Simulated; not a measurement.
# Is the response still linear at 0.5 V/Å? 1T-ZrS2 under arsenene, AC

The dipole of a slab grows in proportion to a weak field along its normal. Does the weak-field slope carry to a strong field?

How it was computed: unnamed code, plane waves with PAW datasets (the program's set soft_2), PBE-D3(BJ); atoms held at their relaxed places, 18 Å of vacuum, dipole correction, cell area 11.30 Å², 18×18 k-points, smearing 0.05 eV. Without field the slab has a gap of 0.47 eV.

| run | field (V/Å) | dipole (e·Å) |
| --- | --- | --- |
| run 1 | −0.10 | −0.03074 |
| run 2 | 0.00 | 0.02758 |
| run 3 | 0.10 | 0.08621 |
| run 4 | 0.50 | ? |

**Question.** What value belongs in the row marked “?”, and how far can the other rows tell?

A least-squares line through the 3 rows shown has slope 0.584750 and intercept 0.027683; no row lies more than 0.00010 e·Å off it. A perfect conductor with that slope would be 180.95 × 0.58475 / 11.30 = 9.36 Å thick. At 0.50 it gives 0.584750 × 0.50 + 0.027683 = 0.32006 e·Å, beyond the rows fitted. Rounding and scatter of the rows alone allow about ±0.00051 e·Å there.

The run itself gives 0.32453 e·Å: a miss of +0.00447 e·Å. That is 1.5 % of the induced dipole, a small departure from the straight line; meanwhile the gap has gone from 0.47 eV to 0.21 eV.

**Limits.** Ions are held, so this is the electronic response. Of the series that stay linear within 1 %, this collection keeps about one in seven, and it keeps all that bend. With a small gap or none the response hangs on mesh and smearing, which were not varied here.

Wall times in the study that this comes from, which may hold more runs than are used here (ZrAs2S2, 5 atoms, cutoff 420 eV), all on 4 threads of Arm Neoverse V2, shared host:

| run | level | k-mesh | runs | wall time |
| --- | --- | --- | --- | --- |
| cell relaxation | PBE-D3(BJ) | 12×12×1 | 1 | 62 s |
| SCF, bands and DOS | PBE-D3(BJ) | 18×18×1 | 2 | 28 s each |
| SCF and bands | PBE-D3(BJ) | 18×18×1 | 3 | 17 s each |
| SCF and bands | PBE, spin-orbit | 12×12×1 | 2 | 63 to 83 s each |
